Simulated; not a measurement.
# Au chain started as a strip of triangles: period, moment and channels by functional, part 2 of 3

Aim: how far do the period, the moment and the conductance of the Au chain started as a strip of triangles depend on the functional, the datasets and spin-orbit coupling, and at what cost?

DFT PBE, plane waves, PAW; relaxation of a chain's period (the session's first sound run).

So far. Step 2 (Relaxing the period, level PBE, cutoff 420 eV): The cell's length comes to 2.655 Å with no moment.

## (3) The perfect wire, level PBE, cutoff 420 eV

This step: DFT PBE, plane waves, PAW; channels and complex bands of a perfect chain.

At the relaxed period the Bloch states of the perfect chain are found at each energy: those that move forward count the open channels, and those that decay describe how a disturbance dies away inside the wire itself. An energy step of 0.035 eV is under the 0.039 eV that the program asks for its thermal average at 300 K.

input.yaml

```yaml
crystal:
  lattice:
    - [9.0, 0.0, 0.0]
    - [0.0, 7.5, 0.0]
    - [0.0, 0.0, 2.6547530409]
  atoms:
    - { symbol: Au, position: [0.36629063, 0.5, 0.0] }
    - { symbol: Au, position: [0.63370937, 0.5, 0.5] }
kpoints:
  mp_grid: { grid: [1, 1, 31] }
  band_path: { path: ["Γ", Z], npoints: 60 }
scf:
  occupations: { method: fermi_dirac, width: 0.05 }
hamiltonian:
  xc: pbe
output:
  transmission:
    e_range: [-2, 2]
    de: 0.035
    kmesh: [1, 1]
    reduced_basis: true
    leads: [[0, 0]]
  dos: { projected: true, e_range: [-6, 4] }
  write_potential: true
  write_density: true
  volumetric_format: npy
  elf: true
```

Launch:

```
> dft run input.yaml --threads 4 --pin off --max-ram 8192MiB --backend cpu --events-out ev --progress --plain --runs-dir out
```

Numbers of over 12 decimals in the logs are rounded to 6 here.

The log of the run:

```text
[...]
Crystal: 2 atoms, lattice volume = 179.196 Å³
Basis set: ecut = 420 eV, 3559 PW (Γ)
Bands: 23, of which v1, the nominal top of the filled ones, is band 19 counted from 1 (18 counted from 0)
Symmetry: 8 space group operations
[...]
k-points: 16 of 31
[...]
SCF iter   1: F=—  HF=-26296.773279 eV  |F-HF|=—  |Δ(HF+E_count)|=         —  Δρ=1.54e-3  dr2=7.18e-3  ethr=1.77e-3  ⟨swp⟩=6.1  Hψ=1734  notcnv=0
[...]
SCF iter   7: F=-26296.774762 eV  HF=-26296.774762 eV  |F-HF|=1.19e-9  |Δ(HF+E_count)|=   8.44e-8  Δρ=2.13e-6  dr2=6.51e-9  ethr=2.63e-10  ⟨swp⟩=4.9  Hψ=1143  notcnv=0
SCF 1 converged in 7 iterations: F = -26296.774762 eV  dr2 = 6.51e-9
[...]
NSCF: frozen V_eff on 61 k-points
transmission: 4 of 24 steps passed
transmission: 8 of 24 steps passed
[...]
transmission: 24 of 24 steps passed
WARN: The output density's exchange-correlation potential varies sharply where the density is thin. Do not read a vacuum level from v_tot or v_xc, or from such a field of the output density. On a cell that repeats whose density bears no net charge and no dipole along the vacuum's axis use v_es (v_loc + v_h of the components); under efield.dipole_correction with no amplitude use v_es + v_field, which holds any externa [...]
SCF converged after 7 iterations
Free energy (F): -26296.774762 eV
[...]
Internal energy: -26296.768654 eV  (E = F + TS)
E sigma→0 (E₀):  -26296.771708 eV
Entropy (-TS):   -0.006108 eV (-3.054 meV/atom)
Fermi energy:    -0.722456 eV
[...]
--- Band table (eV; the first three rows and the last of 16) ---
  k-point 0: bands = [... 15 lower, -2.5836, -1.9877, -1.7421, -1.3954, -1.2039, 1.9045, 1.9099, 4.4704]
  k-point 1: bands = [... 15 lower, -2.5902, -2.0107, -1.7834, -1.4398, -1.1660, 1.9595, 1.9630, 4.5048]
  k-point 2: bands = [... 15 lower, -2.6133, -2.0737, -1.8997, -1.5611, -1.0612, 2.1021, 2.1281, 4.6060]
  k-point 15: bands = [... 15 lower, -2.4775, -1.8958, -1.8753, 2.1555, 2.9713, 4.7421, 5.4314, 7.5681]
--- Transmission ---
  basis      : 595 plane waves across, 4 finite elements along
  points     : 1, standing for a mesh of 1 x 1
  filling    : by the input's occupations and mesh, since the crystals that have channels conduct as metals do. If one of these is a semiconductor, that mesh has misplaced its level
  energies   : 115 from -2.000000 to 1.990000 eV about the Fermi level, 0.035000 eV apart; the leads are filled to 0.000000 eV, and channels, transmission and decay are at -0.005000 eV
  crystal 0  : Au2, at the sites [0, 0], period 2.6548 Å: whole cells are its period
    offset         : up to 0.0000 Å between an atom of the period and one for which it stands
    filled         : 33.2 meV over the level at which it is neutral
    channels       : 2.000000e0 a spin
    conductance    : 2.2957e14 S/m² at 300 K; may be off by some 0.0 % by where its bands' edges are placed, 0.0 % from the distance to neutral
```

Run time: 80 s. Hardware: 4 threads of Intel Xeon Platinum 8375C at 2.90GHz (Ice Lake), shared host; peak memory 0.77 GiB.

Numbers from this step:

| Quantity | Value |
| --- | --- |
| channels at the energy nearest the Fermi level, one spin | 2 |
| conductance of the lead as this run defines it | 2.000 G₀ |
| band gap | 0 eV |

Table of open channels of the lead, one spin by energy, zero at the Fermi level:

```tsv
energy (eV)	open channels of the lead, one spin
-2.000	7
-1.790	6
-1.615	6
-1.405	6
-1.195	5
-0.985	2
-0.810	2
-0.600	1
-0.390	2
-0.215	2
-0.005	2
0.205	2
0.415	2
0.590	2
0.800	2
1.010	2
1.185	2
1.395	2
1.605	2
1.815	2
```

The slowest values at each energy, most degenerate partners merged, listed up to 1.5 1/Å. Table of Im kz of the slowest decaying states by energy, zero at the Fermi level:

```tsv
energy (eV)	decay 1 (Å⁻¹)	decay 2 (Å⁻¹)	decay 3 (Å⁻¹)	decay 4 (Å⁻¹)
-2.0000	0.222	0.280	0.760	1.25
-1.7550	0.144	0.231	0.367	1.22
-1.5100	0.248	0.396	0.510	1.19
-1.2650	0.00967	0.250	0.563	0.685
-0.9850	0.0691	0.194	0.229	0.240
-0.7400	0.181	0.186	0.296	0.311
-0.4950	0.0448	0.144	0.243	0.36
-0.2500	0.208	0.280	0.397	0.419
-0.0050	0.246	0.305	0.427	0.466
0.2400	0.270	0.322	0.450	0.507
0.4850	0.284	0.331	0.469	0.545
0.7650	0.292	0.334	0.486	0.586
1.0100	0.292	0.331	0.497	0.619
1.2550	0.286	0.322	0.505	0.649
1.5000	0.274	0.306	0.511	0.676
1.7450	0.254	0.283	0.514	0.702
```

The electronic bands at the labelled points (eV, zero at the Fermi level):

```tsv
point	band 16	band 17	band 18	band 19	band 20	band 21	band 22	band 23
Γ	-1.86	-1.27	-1.02	-0.67	-0.48	2.63	2.63	5.19
halfway	-2.03	-1.78	-1.63	-1.62	0.91	4.73	4.86	6.70
Z	-1.78	-1.16	-1.16	3.31	3.31	5.78	5.78	8.50
```

Valence density in the ca plane at fractional y = 0.500, with atoms of Au within 0.2 Å of it. It is the smooth field of the valence electrons, not physical close to the nuclei.

Ten even steps from '_' (0 e/Å³) to '@' (15 e/Å³), each cell a mean:
```
____________________________
____________________________
____________________________
____________________________
____________________________
____________________________
__________....::....________
______..::==******==::..____
______..==**%%@@%%**==..____
______..::==******==::..____
__________..::::::..________
____________________________
..__________________________
====--..______________..--==
@@%%**--..__________..--**%%
%%%%++--..__________..--++%%
----::..______________..::--
____________________________
____________________________
____________________________
____________________________
____________________________
____________________________
____________________________
```
Columns run along c (2.7 Å), rows up along a (9.0 Å). Atoms in or near the plane, at fractional coordinates: Au at (0.00, 0.37), Au at (0.50, 0.63).

ELF in the ca plane at fractional y = 0.500, with atoms of Au within 0.2 Å of it. It is the smooth field of the valence electrons, not physical close to the nuclei.

Ten even steps from '0' (0.00) to '9' (0.78), each cell a mean:
```
00000000000000
00000000000000
00000000000000
11111111111111
22222222222222
23333333333333
33344566654433
33456778776543
33457899987543
22356788876532
22234556554322
33323333333233
44433222223344
77654322234567
99865333335689
98765433345678
77654333334567
44433333333344
22222222222222
11111111111111
11111111111111
00000000000000
00000000000000
00000000000000
```
Columns run along c (2.7 Å), rows up along a (9.0 Å). Atoms in or near the plane, at fractional coordinates: Au at (0.00, 0.37), Au at (0.50, 0.63).

Electrostatic potential energy in the ca plane at fractional y = 0.500, with atoms of Au within 0.2 Å of it. With pseudopotentials it is smooth inside the atoms' cores, unlike the true potential.

Ten even steps from '0' (-50 eV) to '9' (5 eV), each cell a mean:
```
99999999999999
99999999999999
99999999999999
99999999999999
99999999999999
99998888888999
99876432346789
88741000001478
88620000000268
88741000001478
99875432345789
88888887888888
55678899988765
00135789875310
00003688863000
00003688863000
01136889886311
66788999998876
99999999999999
99999999999999
99999999999999
99999999999999
99999999999999
99999999999999
```
Columns run along c (2.7 Å; values clipped at the 3rd and 97th percentile), rows up along a (9.0 Å). Atoms in or near the plane, at fractional coordinates: Au at (0.00, 0.37), Au at (0.50, 0.63).

By hand: the program gives 2.2957 × 10^14 S/m² over the cell's cross-section of 67.50 Å² = 6.750 × 10^-19 m², so one cell conducts 1.550 × 10^-4 S. Divided by G0 = 2e²/h = 7.748 × 10^-5 S this is 2.00 G0, a resistance of 6.45 kΩ.

At the computed energy nearest the Fermi level there are 2 channels a spin, and the thermal average gives 2.00 G₀.

## (4) Relaxation of atoms and period

This step: DFT RPBE, plane waves, PAW; relaxation of a chain's period.

The relaxation is repeated under another functional. RPBE strengthens the exchange enhancement and tends to longer, weaker bonds than PBE.

input.yaml

```yaml
crystal:
  lattice:
    - [9.0, 0.0, 0.0]
    - [0.0, 7.5, 0.0]
    - [0.0, 0.0, 2.66152]
  atoms:
    - { symbol: Au, position: [0.373671111, 0.5, 0.0], spin: 0.5 }
    - { symbol: Au, position: [0.626328889, 0.5, 0.5], spin: 0.5 }
magnetization:
  spin_polarized: true
kpoints:
  mp_grid: { grid: [1, 1, 31] }
scf:
  occupations: { method: fermi_dirac, width: 0.05 }
hamiltonian:
  xc: rpbe
relax:
  cell: { fix: [a, b, alpha, beta, gamma] }
  max_steps: 60
```

The log of the run:

```text
[...]
Crystal: 2 atoms, lattice volume = 179.653 Å³
Basis set: ecut = 420 eV, 3567 PW (Γ), exchange–correlation on 128×108×36 points (8 copies of the dense FFT grid, shifted against one another)
Bands: 24, of which v1, the nominal top of the filled ones, is band 19 counted from 1 (18 counted from 0)
Symmetry: 8 space group operations
[...]
0.000000      -0.140441       0.000000
        0.000000       0.000000       0.027601
  P = ⅓ Tr σ = -0.0045 GPa (-0.045 kbar)
--- Relaxed structure (4 steps of the walk, 4 accepted, 1 SCFs on fresh bases) ---
[...]
cell:  # Å, volume = 181.2042 Å³
    - [9.0, 0, 0]
    - [0, 7.5, 0]
    - [0, 0, 2.684506]
  atoms:
    - { symbol: Au, position: [0.364771, 0.5, 0] }
    - { symbol: Au, position: [0.635229, 0.5, 0.5] }
[key lines of the parts left out:]
SCF converged after 9 iterations
Magnetization: -0.0000 μB (19.0000 up, 19.0000 down)
Free energy (F): -26325.578771 eV
Fermi energy:    -0.635114 eV
```

Elapsed: 40 s, on 4 threads; peak memory 0.55 GiB; 90 s of CPU time.

Relaxation path:

```tsv
step	energy less that of the first step (eV)	largest force component (eV/Å)	pressure (GPa)	volume (Å³)
1	0.0000	1.3453	1.50	179.65
2	-0.0678	0.5272	-0.67	182.43
3	-0.0992	0.2001	-0.23	181.56
4	-0.1032	0.0089	0.00	181.20
5*	-0.1034	0.0089	0.00	181.20
```

Relaxation steps marked * repeat the geometry before them on a plane-wave basis chosen anew for their cell, so energy and pressure can jump there.

Forces are held to the 8 operations that the run works with; a distortion that breaks them can't arise in this run.

```tsv
cell as run	before	after	change
c (Å)	2.662	2.685	+0.9 %
```

The atoms that moved most (Å, along periodic axes as changes of fractional coordinates times the final cell, across vacuum about the mean position):

```tsv
atom	dx	dy	dz	length
Au1	-0.080	0.000	0.000	0.080
Au2	0.080	0.000	0.000	0.080
```

The relaxed structure:

```xyz
2
Lattice="9.0000 0.0000 0.0000 0.0000 7.5000 0.0000 0.0000 0.0000 2.6845" Properties=species:S:1:pos:R:3
Au    3.2829    3.7500    0.0000
Au    5.7171    3.7500    1.3423
```

The cell's length comes to 2.685 Å, +1.1 % against the first run, with no moment.

## (5) The wire at its relaxed period, level RPBE, cutoff 420 eV

This step: DFT RPBE, plane waves, PAW; channels and complex bands of a perfect chain.

The channels are counted again under RPBE, at the period that it gave.

input.yaml

```yaml
crystal:
  lattice:
    - [9.0, 0.0, 0.0]
    - [0.0, 7.5, 0.0]
    - [0.0, 0.0, 2.6845061578]
  atoms:
    - { symbol: Au, position: [0.36477145, 0.5, 0.0] }
    - { symbol: Au, position: [0.63522855, 0.5, 0.5] }
kpoints:
  mp_grid: { grid: [1, 1, 30] }
  band_path: { path: ["Γ", Z], npoints: 60 }
scf:
  occupations: { method: fermi_dirac, width: 0.05 }
hamiltonian:
  xc: rpbe
output:
  transmission:
    e_range: [-2, 2]
    de: 0.035
    kmesh: [1, 1]
    reduced_basis: true
    leads: [[0, 0]]
  dos: { projected: true, e_range: [-6, 4] }
```

The log of the run:

```text
[...]
Crystal: 2 atoms, lattice volume = 181.204 Å³
Basis set: ecut = 420 eV, 3583 PW (Γ)
Bands: 23, of which v1, the nominal top of the filled ones, is band 19 counted from 1 (18 counted from 0)
Symmetry: 8 space group operations
[...]
k-points: 16 of 30
[...]
k-point 15: bands = [... 15 lower, -2.4100, -1.8011, -1.8011, 2.6354, 2.6354, 4.9882, 4.9882, 7.7823]
--- Transmission ---
  basis      : 595 plane waves across, 4 finite elements along
  points     : 1, standing for a mesh of 1 x 1
[...]
crystal 0  : Au2, at the sites [0, 0], period 2.6845 Å: whole cells are its period
[...]
filled         : 33.0 meV under the level at which it is neutral
    channels       : 2.000000e0 a spin
[...]
[key lines of the parts left out:]
SCF converged after 7 iterations
Free energy (F): -26325.578478 eV
Fermi energy:    -0.690633 eV
```

Wall time 75 s (4 threads); peak memory 0.81 GiB.

At the computed energy nearest the Fermi level there are 2 channels a spin, and the thermal average gives 2.00 G₀.

## (6) The relaxed wire

This step: DFT LDA, plane waves, PAW; relaxation of a chain's period.

The relaxation is repeated under another functional. LDA has no gradient terms and tends to overbind, so it marks the short end of the likely bond lengths.

input.yaml

```yaml
crystal:
  lattice:
    - [9.0, 0.0, 0.0]
    - [0.0, 7.5, 0.0]
    - [0.0, 0.0, 2.66152]
  atoms:
    - { symbol: Au, position: [0.373671111, 0.5, 0.0], spin: 0.5 }
    - { symbol: Au, position: [0.626328889, 0.5, 0.5], spin: 0.5 }
magnetization:
  spin_polarized: true
kpoints:
  mp_grid: { grid: [1, 1, 31] }
scf:
  occupations: { method: fermi_dirac, width: 0.05 }
hamiltonian:
  xc: lda
relax:
  cell: { fix: [a, b, alpha, beta, gamma] }
  max_steps: 60
```

The log of the run:

```text
[...]
Crystal: 2 atoms, lattice volume = 179.653 Å³
Basis set: ecut = 420 eV, 3567 PW (Γ)
Bands: 24, of which v1, the nominal top of the filled ones, is band 19 counted from 1 (18 counted from 0)
Symmetry: 8 space group operations
[...]
k-points: 16 of 31
[...]
Starting moments: Σ|m| = 1 μB on 2 of 2 sites
[...]
0.000000      -0.115545       0.000000
        0.000000       0.000000      -0.000035
  P = ⅓ Tr σ = -0.0047 GPa (-0.047 kbar)
--- Relaxed structure (4 steps of the walk, 4 accepted, 1 SCFs on fresh bases) ---
[...]
cell:  # Å, volume = 174.1125 Å³
    - [9.0, 0, 0]
    - [0, 7.5, 0]
    - [0, 0, 2.579444]
  atoms:
    - { symbol: Au, position: [0.370208, 0.5, 0] }
    - { symbol: Au, position: [0.629792, 0.5, 0.5] }
[key lines of the parts left out:]
SCF converged after 6 iterations
Magnetization: 0.0000 μB (19.0000 up, 19.0000 down)
Free energy (F): -25726.997176 eV
Fermi energy:    -0.938801 eV
```

Wall time 33 s (4 threads); peak memory 0.51 GiB; 74 s of CPU time.

Relaxation path:

```tsv
step	energy less that of the first step (eV)	largest force component (eV/Å)	pressure (GPa)	volume (Å³)
1	0.0000	0.3031	-0.56	179.65
2	-0.0483	0.1721	0.12	172.69
3	-0.0536	0.0328	-0.04	174.44
4	-0.0538	0.0002	-0.01	174.11
5*	-0.0535	0.0003	0.00	174.11
```

Relaxation steps marked * repeat the geometry before them on a plane-wave basis chosen anew for their cell, so energy and pressure can jump there.

The run keeps the 8 symmetry operations that it works with, so distortions that break them were not tested.

```tsv
cell as run	before	after	change
c (Å)	2.662	2.579	-3.1 %
```

The atoms that moved most (Å, along periodic axes as changes of fractional coordinates times the final cell, across vacuum about the mean position):

```tsv
atom	dx	dy	dz	length
Au1	-0.031	0.000	0.000	0.031
Au2	0.031	0.000	0.000	0.031
```

The relaxed structure:

```
Au
1.0
     9.00000    0.00000    0.00000
     0.00000    7.50000    0.00000
     0.00000    0.00000    2.57944
Au
2
Cartesian
  3.3319 3.7500 0.0000
  5.6681 3.7500 1.2897
```

The cell's length comes to 2.579 Å, -2.8 % against the first run, with no moment.

The cell shrank by 3.1 % in its periodic edges. First to last step the energy falls by 0.053 eV, across changes of basis; the largest move, 0.031 Å, is that of Au1 and 1 other atom alike.

## (7) The wire at its relaxed period, level LDA, cutoff 420 eV

This step: DFT LDA, plane waves, PAW; channels and complex bands of a perfect chain.

The channels are counted again under LDA, at the period that it gave.

input.yaml

```yaml
crystal:
  lattice:
    - [9.0, 0.0, 0.0]
    - [0.0, 7.5, 0.0]
    - [0.0, 0.0, 2.579443878]
  atoms:
    - { symbol: Au, position: [0.370208348, 0.5, 0.0] }
    - { symbol: Au, position: [0.629791652, 0.5, 0.5] }
kpoints:
  mp_grid: { grid: [1, 1, 32] }
  band_path: { path: ["Γ", Z], npoints: 60 }
scf:
  occupations: { method: fermi_dirac, width: 0.05 }
hamiltonian:
  xc: lda
output:
  transmission:
    e_range: [-2, 2]
    de: 0.035
    kmesh: [1, 1]
    reduced_basis: true
    leads: [[0, 0]]
  dos: { projected: true, e_range: [-6, 4] }
```

The log of the run:

```text
[...]
Crystal: 2 atoms, lattice volume = 174.112 Å³
Basis set: ecut = 420 eV, 3407 PW (Γ)
Bands: 23, of which v1, the nominal top of the filled ones, is band 19 counted from 1 (18 counted from 0)
Symmetry: 8 space group operations
[...]
k-points: 17 of 32
[...]
k-point 16: bands = [... 15 lower, -2.6998, -2.0280, -2.0280, 2.5834, 2.5834, 5.3348, 5.3348, 7.8259]
--- Transmission ---
  basis      : 595 plane waves across, 4 finite elements along
  points     : 1, standing for a mesh of 1 x 1
[...]
crystal 0  : Au2, at the sites [0, 0], period 2.5794 Å: whole cells are its period
[...]
filled         : 0.4 meV over the level at which it is neutral
    channels       : 2.000000e0 a spin
[...]
[key lines of the parts left out:]
SCF converged after 7 iterations
Free energy (F): -25726.989395 eV
Fermi energy:    -0.964305 eV
```

Wall time 61 s (4 threads); peak memory 0.76 GiB; 2.5 min of CPU time.

Table of open channels of the lead, one spin by energy, zero at the Fermi level:

```tsv
energy (eV)	open channels of the lead, one spin
-2.000	7
-1.895	7
-1.790	6
-1.685	6
-1.615	6
-1.510	6
-1.405	6
-1.300	6
-1.195	6
-1.090	5
-0.985	3
-0.915	3
-0.810	2
-0.705	2
-0.600	2
-0.495	3
-0.390	2
-0.285	2
-0.215	2
-0.110	2
-0.005	2
0.100	2
0.205	2
0.310	2
0.415	2
0.485	2
0.590	2
0.695	2
0.800	2
0.905	2
1.010	2
1.115	2
1.185	2
1.290	2
1.395	2
1.500	2
1.605	2
1.710	2
1.815	2
1.885	2
```

At the computed energy nearest the Fermi level there are 2 channels a spin, and the thermal average gives 2.00 G₀.

(Part 2 of 3 ends here.)

[Logs are printed without paths, hosts, clocks, repeated set-up lines and the standing remarks that a program may print on its own settings, such as how far it seeks lower states.]

[Hosts, paths, dates, database ids (printed as entryN), source tags and the programs' standing remarks are cut or masked in the printed files.]
